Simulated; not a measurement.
# 3-layer 1T-CdCl2 (AA) in a perpendicular field

Wanted: the out-of-plane response of the 3-layer 1T-CdCl2 (AA). A positive field points along +c.

Calculated with an electronic-structure code; plane-wave DFT, PBE-D3(BJ), built-in PAW.

## 1. Starting point

The cell holds 9 atoms: 6 Cl and 3 Cd. Cell: a = 3.910 Å, b = 3.910 Å, c = 54.167 Å, α = 90.0°, β = 90.0°, γ = 120.0°. Regions: layer 1: 1T-CdCl2, 3 atoms (2 Cl and 1 Cd); layer 2: 1T-CdCl2, 3 atoms (2 Cl and 1 Cd); layer 3: 1T-CdCl2, 3 atoms (2 Cl and 1 Cd). Vacuum lies along c.

## 2. Relaxing the slab

The starting cell is a guess, so the in-plane lattice and the atoms are relaxed first, with the slab cut off from its images along the normal.

The input, input.yaml:

```yaml
crystal:
  lattice:
    - [3.91, 0.0, 0.0]
    - [-1.955, 3.3861593288, 0.0]
    - [0.0, 0.0, 54.1665631442]
  atoms:
    - { symbol: Cl, position: [0.6666666667, 0.3333333333, 0.3932315208] }
    - { symbol: Cd, position: [0.0, 0.0, 0.4097440543] }
    - { symbol: Cl, position: [0.3333333333, 0.6666666667, 0.4262565878] }
    - { symbol: Cl, position: [0.6666666667, 0.3333333333, 0.4834874665] }
    - { symbol: Cd, position: [0.0, 0.0, 0.5] }
    - { symbol: Cl, position: [0.3333333333, 0.6666666667, 0.5165125335] }
    - { symbol: Cl, position: [0.6666666667, 0.3333333333, 0.5737434122] }
    - { symbol: Cd, position: [0.0, 0.0, 0.5902559457] }
    - { symbol: Cl, position: [0.3333333333, 0.6666666667, 0.6067684792] }
  periodic: [true, true, false]
kpoints:
  mp_grid: { grid: [12, 12, 1] }
hamiltonian:
  xc: pbe
  dispersion: d3bj
scf:
  occupations: { method: fermi_dirac, width: 0.05 }
  convergence: { dr2_threshold: 1.0e-09 }
relax:
  f_tol: 0.004
  max_steps: 90
  cell: {}
output:
  write_potential: true
  write_density: true
  volumetric_format: npy
```

Command:

```sh
$ dft run input.yaml --threads 4 --pin off --max-ram 8192MiB --backend cpu --events-out ev --progress --plain --runs-dir out
```

Numbers of over 12 decimals in the logs are rounded to 6 here.

The program printed:

```text
Warning: relax.cell: scf.convergence.dr2_threshold = 1e-9 eV is looser than the 1.9349984747e-10 eV advised for a relaxation that steers and ends on the stress (1e-10 eV for each atom of the cell: 9, times the square of relax.cell.stress_2d_tol = 0.05 N/m over 21.6 Å (the atoms' height at the walk's start and 5 Å past either face), 2.318e-2 GPa, over a crystal's default 0.05). What an SCF threshold leaves in a stress goes as its square root, and in the free energy as the threshold itself, and one threshold admits the most on a small cell: [figures from the program's tests cut] Set scf.convergence.dr2_threshold to 1.9349984747e-10 eV or tighter. [rest of the remark cut]
Engine: dft, x86_64-unknown-linux-gnu
Pseudopotentials: kind: paw
Pseudopotential: Cl, paw, valence charge 7, recommended cutoff 420 eV (normal), Cl.paw
Pseudopotential: Cd, paw, valence charge 20, recommended cutoff 420 eV (normal), Cd.paw
Functional definition: PBE
  parameter kappa = 0.804
  parameter beta = 0.066725
  exchange = pbe_x(kappa = kappa, mu = beta*pi^2/3)
  correlation = pbe_c(beta = beta)
Crystal: 9 atoms, lattice volume = 717.159 Å³
Basis set: ecut = 420 eV, 14233 PW (Γ), exchange–correlation on 54×54×750 points (8 copies of the dense FFT grid, shifted against one another)
Bands: 62, of which v1, the nominal top of the filled ones, is band 51 counted from 1 (50 counted from 0)
Symmetry: 12 space group operations
Space group: P-3m1 (ITA 164), of the structure as read, at distance tolerance 9.0e-5 Å
k-points: 19 of 144
Non-local potential: Cl, projectors of the file, l = 0: 2, l = 1: 2, l = 2: 2
Non-local potential: Cd, projectors of the file, l = 0: 3, l = 1: 2, l = 2: 2, l = 3: 1
PAW form: soft (Blöchl's): semilocal exchange-correlation on the pseudo side does not see the compensation charge
PAW one-centre angular grid: Cl, 110 points (default); XC on 64 Gauss nodes
PAW one-centre angular grid: Cd, 590 points (default); XC on 64 Gauss nodes
Initial density: superposition of atomic densities (neutral atoms: chi_scale 0, normalization atom), corrected by the library's trained network
Initial wavefunctions: pseudopotential atomic-orbital guess
Functional: x = pbe(κ = 0.804, μ = 0.219515), c = pbe(β = 0.066725)
SCF iter   1: F=—  HF=-31246.486879 eV  |F-HF|=—  |Δ(HF+E_count)|=         —  Δρ=8.72e-4  dr2=7.34e-3  ethr=1.77e-3  ⟨swp⟩=16.3  Hψ=8040  notcnv=0  defer=29
preconditioner: auto → Resta (q_TF=auto, 1.971 Å⁻¹)  ε∞=1.9  [insulator: Δε(μ)=3.545 eV  Ē_g=12.993 eV  σ=0.050 eV  W_gap=1.00  n_scr=98 (ndim 8)  ℏωp=12.2 eV  f_vac=0.728  D(μ)=0.00/eV (n_scr^D=0)  ε∞_Penn≈1.9  vacuum switching on, ρ_ref=1.2e-2 e/Å³]
SCF iter   2: F=—  HF=-31246.487339 eV  |F-HF|=—  |Δ(HF+E_count)|=   4.59e-4  Δρ=3.68e-4  dr2=9.46e-4  ethr=7.19e-6  ⟨swp⟩=4.1  Hψ=3818  notcnv=0  defer=85
SCF iter   3: F=—  HF=-31246.487360 eV  |F-HF|=—  |Δ(HF+E_count)|=   2.12e-5  Δρ=1.60e-4  dr2=1.78e-4  ethr=9.27e-7  ⟨swp⟩=3.4  Hψ=2300  notcnv=0  defer=85
SCF iter   4: F=—  HF=-31246.487542 eV  |F-HF|=—  |Δ(HF+E_count)|=   1.82e-4  Δρ=4.53e-5  dr2=2.85e-5  ethr=1.75e-7  ⟨swp⟩=2.9  Hψ=2156  notcnv=0  defer=85
SCF iter   5: F=—  HF=-31246.487483 eV  |F-HF|=—  |Δ(HF+E_count)|=   5.91e-5  Δρ=1.34e-5  dr2=1.50e-6  ethr=2.80e-8  ⟨swp⟩=3.0  Hψ=2264  notcnv=0  defer=85
SCF iter   6: F=—  HF=-31246.487461 eV  |F-HF|=—  |Δ(HF+E_count)|=   2.18e-5  Δρ=3.96e-6  dr2=9.67e-8  ethr=1.47e-9  ⟨swp⟩=3.4  Hψ=2616  notcnv=0  defer=87
SCF iter   7: F=—  HF=-31246.487462 eV  |F-HF|=—  |Δ(HF+E_count)|=   3.49e-7  Δρ=1.25e-6  dr2=9.27e-9  ethr=9.48e-11  ⟨swp⟩=2.9  Hψ=2353  notcnv=0  defer=87
SCF iter   8: F=-31246.487462 eV  HF=-31246.487462 eV  |F-HF|=7.97e-10  |Δ(HF+E_count)|=   1.61e-8  Δρ=2.80e-7  dr2=3.80e-10  ethr=1.00e-12  ⟨swp⟩=12.3  Hψ=9915  notcnv=0
SCF 1 converged in 8 iterations: F = -31246.487462 eV  dr2 = 3.80e-10
  greatest PAW one-centre occupation: 1.000 electrons in one spin orbital (limit 2), on the Cd atom at site 4 (counted from 0), in its partial waves of l = 0
relax step   1: F+E_penalty+E_count = -31246.48746173 eV  Δ(F+E_penalty+E_count) = +0.000e0 eV  max|allowed force component| = 3.931e0 eV/Å  Δτ_max = 0.0000 Å  P = +40.064 N/m  Ω = 717.159 Å³  fix = [c, alpha, beta]  reactions: c +0.000 N/m  (8 SCF iters, accepted)
Crystal: 9 atoms, lattice volume = 741.372 Å³
Basis set: ecut = 420 eV, 14641 PW (Γ), exchange–correlation on 54×54×750 points (8 copies of the dense FFT grid, shifted against one another)
Initial density: handed on by an earlier stage of this run
Initial wavefunctions: those handed on with the density
iter 1 solved again at ethr=1.37e-4 eV; its pass at ethr=3.10e-3 eV (dr2=1.39e-1 eV) is discarded
SCF iter   1: F=—  HF=-31250.517881 eV  |F-HF|=—  |Δ(HF+E_count)|=         —  Δρ=4.38e-3  dr2=1.40e-1  ethr=1.37e-4  ⟨swp⟩=5.4  Hψ=7053  notcnv=0  defer=7
preconditioner: auto → Resta (q_TF=auto, 1.960 Å⁻¹)  ε∞=1.9  [insulator: Δε(μ)=3.429 eV  Ē_g=12.640 eV  σ=0.050 eV  W_gap=1.00  n_scr=110 (ndim 8)  ℏωp=12.0 eV  f_vac=0.723  D(μ)=0.00/eV (n_scr^D=0)  ε∞_Penn≈1.9  vacuum switching on, ρ_ref=1.2e-2 e/Å³]
SCF iter   2: F=—  HF=-31250.480320 eV  |F-HF|=—  |Δ(HF+E_count)|=   3.76e-2  Δρ=2.12e-3  dr2=1.66e-2  ethr=1.37e-4  ⟨swp⟩=3.2  Hψ=1794  notcnv=0  defer=1
SCF iter   3: F=—  HF=-31250.478872 eV  |F-HF|=—  |Δ(HF+E_count)|=   1.45e-3  Δρ=5.26e-4  dr2=9.08e-4  ethr=1.62e-5  ⟨swp⟩=2.3  Hψ=2077  notcnv=0  defer=2
SCF iter   4: F=—  HF=-31250.479093 eV  |F-HF|=—  |Δ(HF+E_count)|=   2.21e-4  Δρ=1.57e-4  dr2=2.19e-4  ethr=8.90e-7  ⟨swp⟩=3.2  Hψ=2428  notcnv=0  defer=4
SCF iter   5: F=—  HF=-31250.479048 eV  |F-HF|=—  |Δ(HF+E_count)|=   4.49e-5  Δρ=3.98e-5  dr2=1.01e-5  ethr=2.14e-7  ⟨swp⟩=2.8  Hψ=2077  notcnv=0  defer=4
SCF iter   6: F=—  HF=-31250.479005 eV  |F-HF|=—  |Δ(HF+E_count)|=   4.26e-5  Δρ=1.60e-5  dr2=2.88e-6  ethr=9.91e-9  ⟨swp⟩=3.5  Hψ=2568  notcnv=0  defer=4
SCF iter   7: F=—  HF=-31250.478997 eV  |F-HF|=—  |Δ(HF+E_count)|=   8.93e-6  Δρ=5.03e-6  dr2=2.37e-7  ethr=2.82e-9  ⟨swp⟩=2.8  Hψ=1956  notcnv=0  defer=4
SCF iter   8: F=—  HF=-31250.478997 eV  |F-HF|=—  |Δ(HF+E_count)|=   5.07e-8  Δρ=8.77e-7  dr2=5.37e-9  ethr=2.32e-10  ⟨swp⟩=3.0  Hψ=2263  notcnv=0  defer=4
SCF iter   9: F=-31250.478997 eV  HF=-31250.478997 eV  |F-HF|=1.67e-10  |Δ(HF+E_count)|=   7.43e-9  Δρ=3.70e-7  dr2=9.92e-10  ethr=1.00e-12  ⟨swp⟩=11.2  Hψ=9273  notcnv=0
SCF 2 converged in 9 iterations: F = -31250.478997 eV  dr2 = 9.92e-10
[...]
relax step   7: F+E_penalty+E_count = -31252.11475133 eV  Δ(F+E_penalty+E_count) = -5.598e-2 eV  max|allowed force component| = 5.842e-2 eV/Å  Δτ_max = 0.1944 Å  P = -0.454 N/m  Ω = 709.735 Å³  energy of the carried Pulay correction = +4.627e-4 eV  fix = [c, alpha, beta]  reactions: c -0.000 N/m  (9 SCF iters, accepted)
relax step   8: F+E_penalty+E_count = -31252.14389967 eV  Δ(F+E_penalty+E_count) = -2.915e-2 eV  max|allowed force component| = 4.257e-2 eV/Å  Δτ_max = 0.1954 Å  P = +0.180 N/m  Ω = 698.765 Å³  energy of the carried Pulay correction = +1.155e-3 eV  fix = [c, alpha, beta]  reactions: c +0.000 N/m  (10 SCF iters, accepted)
relax step   9: F+E_penalty+E_count = -31252.14999578 eV  Δ(F+E_penalty+E_count) = -6.096e-3 eV  max|allowed force component| = 1.679e-2 eV/Å  Δτ_max = 0.1191 Å  P = +0.253 N/m  Ω = 694.593 Å³  energy of the carried Pulay correction = +1.422e-3 eV  fix = [c, alpha, beta]  reactions: c +0.000 N/m  (9 SCF iters, accepted)
relax step  10: F+E_penalty+E_count = -31252.15044391 eV  Δ(F+E_penalty+E_count) = -4.481e-4 eV  max|allowed force component| = 2.752e-2 eV/Å  Δτ_max = 0.0475 Å  P = +0.146 N/m  Ω = 696.609 Å³  energy of the carried Pulay correction = +1.293e-3 eV  fix = [c, alpha, beta]  reactions: c +0.000 N/m  (8 SCF iters, accepted)
relax step  11: F+E_penalty+E_count = -31252.15077926 eV  Δ(F+E_penalty+E_count) = -3.354e-4 eV  max|allowed force component| = 1.091e-2 eV/Å  Δτ_max = 0.0204 Å  P = -0.061 N/m  Ω = 695.959 Å³  energy of the carried Pulay correction = +1.334e-3 eV  fix = [c, alpha, beta]  reactions: c -0.000 N/m  (7 SCF iters, accepted)
relax step  12: F+E_penalty+E_count = -31252.15082478 eV  Δ(F+E_penalty+E_count) = -4.553e-5 eV  max|allowed force component| = 6.785e-4 eV/Å  Δτ_max = 0.0108 Å  P = -0.001 N/m  Ω = 696.137 Å³  energy of the carried Pulay correction = +1.323e-3 eV  fix = [c, alpha, beta]  reactions: c -0.000 N/m  (7 SCF iters, accepted)
Initial wavefunctions: pseudopotential atomic-orbital guess (no wavefunctions were taken with the density)
iter 1 solved again at ethr=1.97e-6 eV; its pass at ethr=3.10e-3 eV (dr2=2.01e-3 eV) is discarded
SCF iter   1: F=—  HF=-31252.149701 eV  |F-HF|=—  |Δ(HF+E_count)|=         —  Δρ=3.25e-5  dr2=1.23e-6  ethr=1.97e-6  ⟨swp⟩=5.8  Hψ=11927  notcnv=0  defer=3
eigensolver tolerance schedule: the retry pair's looser diagonalisation over-reported the residual by 1629.68 of it (diagonalisation noise at an unbounded share of the residual, at the tolerance the schedule requests for it); recorded, not acted on — ethr = c·dr2/N_el stays at c = 1.0e-1
preconditioner: auto → Resta (q_TF=auto, 1.981 Å⁻¹)  ε∞=2.0  [insulator: Δε(μ)=3.680 eV  Ē_g=12.396 eV  σ=0.050 eV  W_gap=1.00  n_scr=100 (ndim 8)  ℏωp=12.4 eV  f_vac=0.676  D(μ)=0.00/eV (n_scr^D=0)  ε∞_Penn≈2.0  vacuum switching on, ρ_ref=1.1e-2 e/Å³]
SCF iter   2: F=—  HF=-31252.149685 eV  |F-HF|=—  |Δ(HF+E_count)|=   1.66e-5  Δρ=1.48e-5  dr2=3.06e-7  ethr=1.21e-9  ⟨swp⟩=4.7  Hψ=3816  notcnv=0  defer=2
SCF iter   3: F=—  HF=-31252.149685 eV  |F-HF|=—  |Δ(HF+E_count)|=   2.71e-7  Δρ=4.16e-6  dr2=1.97e-8  ethr=3.00e-10  ⟨swp⟩=2.6  Hψ=1836  notcnv=0  defer=1
SCF iter   4: F=-31252.149685 eV  HF=-31252.149685 eV  |F-HF|=6.69e-10  |Δ(HF+E_count)|=   2.25e-8  Δρ=4.17e-7  dr2=8.92e-10  ethr=1.00e-12  ⟨swp⟩=29.6  Hψ=12081  notcnv=0
SCF 13 converged in 4 iterations: F = -31252.149685 eV  dr2 = 8.92e-10
relax step  13: F+E_penalty+E_count = -31252.14968483 eV  Δ(F+E_penalty+E_count) = +1.140e-3 eV  max|allowed force component| = 6.539e-4 eV/Å  Δτ_max = 0.0000 Å  P = -0.009 N/m  Ω = 696.137 Å³  fix = [c, alpha, beta]  reactions: c -0.000 N/m  stress off target by 8.76e-3 N/m on what of the cell is left free  SCF on the basis re-selected at this cell (its energy is not comparable with the rows above)  (4 SCF iters)
basis re-selected at this cell: Δ(F+E_penalty+E_count) = +1.140e-3 eV, ΔP = -0.007 N/m vs the last step (what re-selecting the basis moved, of the pressure what is left beyond the Pulay correction that the steps carried, after the strain that the cell walked since its last selection, with what the two solves' SCF thresholds leave and, on support functions, any second-order correction that the steps lacked; it is no m [...]
WARN: The output density's exchange-correlation potential varies sharply where the density is thin. Do not read a vacuum level from v_tot or v_xc, or from such a field of the output density. On a cell that repeats whose density bears no net charge and no dipole along the vacuum's axis use v_es (v_loc + v_h of the components); under efield.dipole_correction with no amplitude use v_es + v_field, which holds any externa [...]
SCF converged after 4 iterations
Free energy (F): -31252.149685 eV
Harris-Foulkes:  -31252.149685 eV  (|F-HF|=6.69e-10)
Internal energy: -31252.149685 eV  (E = F + TS)
E sigma→0 (E₀):  -31252.149685 eV
Fermi energy:    -6.027699 eV
--- Per-component energies (eV) ---
  E_band       = -2902.905283
  E_kinetic    = 2479.188261
  E_local      = -592972.148424  (includes V_loc(G=0)·N_el)
  E_nonlocal   = 277.524181
  E_hartree    = 295157.848534
  E_xc         = -1169.879549
  E_vxc        = -1392.881574  (∫ρ·V_xc dr)
  E_paw        = -16210.978830  (= ΣΔE_a)
  E_vpaw       = -1610.294263  (= ΣTr[D̂ρ^β])
  E_aug_tail   = 0.000581  (compensation charges beyond the density's cutoff)
  E_ewald      = 281188.237675
  E_disp       = -1.942113  (pairwise vdW)
  E_smearing   = -0.000000  (= −TS)
  E_closure    = 0.000000  (closes the sum)
  Σ components = -31252.149685   (vs F -31252.149685, Δ=0.00e0)
--- Forces (eV/Å), atoms counted from 1 ---
  atom   1  Cl    -0.00000000     0.00000000     0.00036004
  atom   2  Cd    -0.00000000    -0.00000000    -0.00065390
  atom   3  Cl     0.00000000    -0.00000000     0.00033590
  atom   4  Cl    -0.00000000     0.00000000    -0.00021862
  atom   5  Cd     0.00000000    -0.00000000     0.00000000
  atom   6  Cl     0.00000000     0.00000000     0.00021862
  atom   7  Cl    -0.00000000     0.00000000    -0.00033590
  atom   8  Cd     0.00000000     0.00000000     0.00065390
  atom   9  Cl     0.00000000    -0.00000000    -0.00036004
  max |Σ_I F_I| component: 4.64e-17 eV/Å
--- 2D stress c σ (N/m, compression-positive) ---
       -0.008755       0.000000      -0.000000
       -0.000000      -0.008755      -0.000000
       -0.000000      -0.000000      -0.000000
  P = ½ c Tr σ = -0.0088 N/m
--- Band table (eV; the first three rows and the last of 19) ---
  k-point 0: bands = [... 47 lower, -8.0111, -8.0111, -7.9807, -7.9807, -4.3008, -3.9685, -3.5674, -1.7340 (-1.7340°), ... 7 higher]
  k-point 1: bands = [... 47 lower, -8.1191, -8.0787, -8.0200, -7.9854, -4.0727, -3.7916, -3.4520, -1.4989 (-1.4989°), ... 7 higher]
  k-point 2: bands = [... 47 lower, -8.1069, -8.0949, -8.0381, -7.9936, -3.5604, -3.4007, -3.2091, -0.9846 (-0.9846°), ... 7 higher]
  k-point 18: bands = [... 47 lower, -8.2823, -8.2823, -8.0793, -8.0793, -2.7853, -2.6523, -2.5235, 0.3086, ... 7 higher]
  ° read free of the cell's end (the report's vacuum.weakly_bound_levels)
--- Relaxed structure (12 steps of the walk, 12 accepted, 1 SCFs on fresh bases) ---
  F+E_penalty+E_count = -31252.14968483 eV   max|allowed force component| = 6.539e-4 eV/Å   (the final SCF, on the basis selected at the relaxed cell)
  cell:  # Å, volume = 696.1368 Å³
    - [3.852267, 0.0, 0]
    - [-1.926133, 3.336161, 0]
    - [0, 0, 54.1665631442]
  atoms:
    - { symbol: Cl, position: [0.666667, 0.333333, 0.364962] }
    - { symbol: Cd, position: [0, 0, 0.391794] }
    - { symbol: Cl, position: [0.333333, 0.666667, 0.418471] }
    - { symbol: Cl, position: [0.666667, 0.333333, 0.473326] }
    - { symbol: Cd, position: [0, 0, 0.500000] }
    - { symbol: Cl, position: [0.333333, 0.666667, 0.526674] }
    - { symbol: Cl, position: [0.666667, 0.333333, 0.581529] }
    - { symbol: Cd, position: [0, 0, 0.608206] }
    - { symbol: Cl, position: [0.333333, 0.666667, 0.635038] }
```

Wall time 5.4 min (4 threads of Intel Xeon at 2.50GHz (Skylake/Cascade Lake), shared host); peak memory 1.7 GiB; 20 min of CPU time.

Relaxation path:

```
step  energy less that of the first step (eV)  largest force component (eV/Å)  volume (Å³)
   1                                   0.0000                          3.9313       717.16
   2                                  -3.9915                          1.8887       741.37
   3                                  -5.1570                          0.7447       740.13
   4                                  -5.3774                          0.2643       738.58
   5                                  -5.4847                          0.0973       735.37
   6                                  -5.5713                          0.0631       724.21
   7                                  -5.6273                          0.0584       709.74
   8                                  -5.6564                          0.0426       698.77
   9                                  -5.6625                          0.0168       694.59
  10                                  -5.6630                          0.0275       696.61
  11                                  -5.6633                          0.0109       695.96
  12                                  -5.6634                          0.0007       696.14
 13*                                  -5.6622                          0.0007       696.14
```

Relaxation steps marked * repeat the geometry before them on a plane-wave basis chosen anew for their cell, so energy and pressure can jump there.

Forces are held to the 12 operations that the run works with; a distortion that breaks them can't arise in this run.

```
cell as run  before  after  change
      a (Å)   3.910  3.852  -1.5 %
      b (Å)   3.910  3.852  -1.5 %
```

The atoms that moved most (Å, along periodic axes as changes of fractional coordinates times the final cell, across vacuum about the mean position):

```
atom     dx     dy      dz  length
 Cl9  0.000  0.000   1.531   1.531
 Cl1  0.000  0.000  -1.531   1.531
 Cd2  0.000  0.000  -0.972   0.972
 Cd8  0.000  0.000   0.972   0.972
 Cl6  0.000  0.000   0.550   0.550
 Cl4  0.000  0.000  -0.550   0.550
 Cl7  0.000  0.000   0.422   0.422
 Cl3  0.000  0.000  -0.422   0.422
```

Numbers from this step:

```yaml
gap_on_the_k_mesh: 3.680 eV
```

The lattice constant a goes from 3.910 to 3.852 Å.

[end of part 1 of 3]

[Logs are printed without paths, hosts, clocks, repeated set-up lines and the standing remarks that a program may print on its own settings, such as how far it seeks lower states.]

[Hosts, paths, dates, database ids (printed as entryN), source tags and the programs' standing remarks are cut or masked in the printed files.]

[Maps of the electrostatic potential energy from the program leave out the sawtooth potential of an applied field or a dipole correction, so their vacuum need not be flat; planar profiles and work functions include it.]
